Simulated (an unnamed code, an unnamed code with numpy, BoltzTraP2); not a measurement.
## Li3TeI (invented, started as antiperovskite): Seebeck coefficient, 900 K against p-type doping, fitted and tested on a withheld row

System: Li3TeI (invented, started as antiperovskite), 1 I, 1 Te and 3 Li in the cell, space group Pm-3m. Cell as run: a = 5.275, b = 5.275, c = 5.275 Å, angles 90.0, 90.0, 90.0°, 5 atoms. From the study “Band extrema and thermoelectric coefficients of Li3TeI (invented, started as antiperovskite)”.

Method: DFT PBE, scalar-relativistic, plane waves, PAW (unnamed code). Settings shared by all rows: cutoff 420 eV. A second conduction valley lies only 0.029 eV higher, about kT at 300 K or less and within the error of the functional, so it shares the electrons and the place of the minimum is not settled. The order of the valleys is fragile: by their volume potentials in PBE the M valley drops below the Γ valley at a volume change of about -0.9 %. Semilocal functionals usually give gaps that are too small, and light masses that are too light along with them. Spin–orbit coupling is left out, which can shift and split bands of the heavier elements. The structure was built on a prototype and is not known to exist; its stability against other structures was not tested.

Boltzmann transport in rigid bands with a constant relaxation time, without phonon drag. Mean of the diagonal.

Results; the value marked ? is withheld:

| p-type doping (cm⁻³) | Seebeck coefficient, 900 K (μV/K) |
| --- | --- |
| 1.000e17 | 1023.7 |
| 1.000e18 | 825.3 |
| 3.000e18 | 730.6 |
| 1.000e19 | 626.9 |
| 3.000e19 | ? |
| 1.000e20 | 429.1 |
| 3.000e20 | 335.8 |
| 1.000e21 | 236.3 |

Q: What Seebeck coefficient, 900 K should the row at p-type doping = 3.000e19 cm⁻³ hold? Fit a suitable law to the other rows.

**Law.** For a non-degenerate semiconductor the Seebeck coefficient moves by (k/e) ln 10 = 198 μV/K for each decade of carriers, a straight line in log10 n. Only rows with |S| over 200 μV/K (a picked bound, near the onset of degeneracy) and past any maximum of |S| are used. In symbols, S = c0 + c1 log10 n, with Seebeck coefficient, 900 K in μV/K.

**Fit.** Least squares on 7 rows: the means are 19.1363 for log10 n and 601.1 for the value; the sums about the means are Sxx = 12.325 and Sxy = -2430.58. So c1 = Sxy/Sxx = -197.206 and c0 = 601.1 − c1 × 19.1363 = 4374.9.

| p-type doping (cm⁻³) | log10 n | computed | fit | computed − fit |
| --- | --- | --- | --- | --- |
| 1.000e17 | 17 | 1023.7 | 1022.40 | 1.30 |
| 1.000e18 | 18 | 825.3 | 825.19 | 0.11 |
| 3.000e18 | 18.477 | 730.6 | 731.12 | -0.52 |
| 1.000e19 | 19 | 626.9 | 627.99 | -1.09 |
| 1.000e20 | 20 | 429.1 | 430.78 | -1.68 |
| 3.000e20 | 20.477 | 335.8 | 336.71 | -0.91 |
| 1.000e21 | 21 | 236.3 | 233.57 | 2.73 |

The slope is -197 μV/K a decade, 99 % of the non-degenerate 198.

**Prediction.** At p-type doping = 3.000e19 cm⁻³, log10 n = 19.477, so the law predicts 533.92 μV/K. The computed value is 532.4 μV/K, 1.52 below the prediction (0.3 % of it). The row lies between fitted rows, so this is an interpolation. The miss is about equal to the rms residual of the fit, 1.43.

Measured cost of this study's runs, whether or not they are used above (unnamed code, PBE, Li3TeI, 5 atoms, cutoff 420 eV), all on 4 threads of Arm Neoverse V2, shared host:

| run | k-mesh | dense mesh | runs | wall time |
| --- | --- | --- | --- | --- |
| SCF | 4×4×4 | – | 2 | 0.86 to 2.8 s each |
| cell relaxation | 6×6×6 | – | 1 | 9.1 s |
| cell relaxation | 4×4×4 | – | 2 | 1.6 to 2.1 s each |
| SCF, dense-mesh levels and bands, from a saved state | 4×4×4 | 10×10×10 | 1 | 3.7 s |
| SCF and states at listed k-points, from a saved state | 4×4×4 | – | 1 | 6.2 s |

[Hosts, paths, dates, database ids (printed as entryN), source tags and the programs' standing remarks are cut or masked in the printed files.]
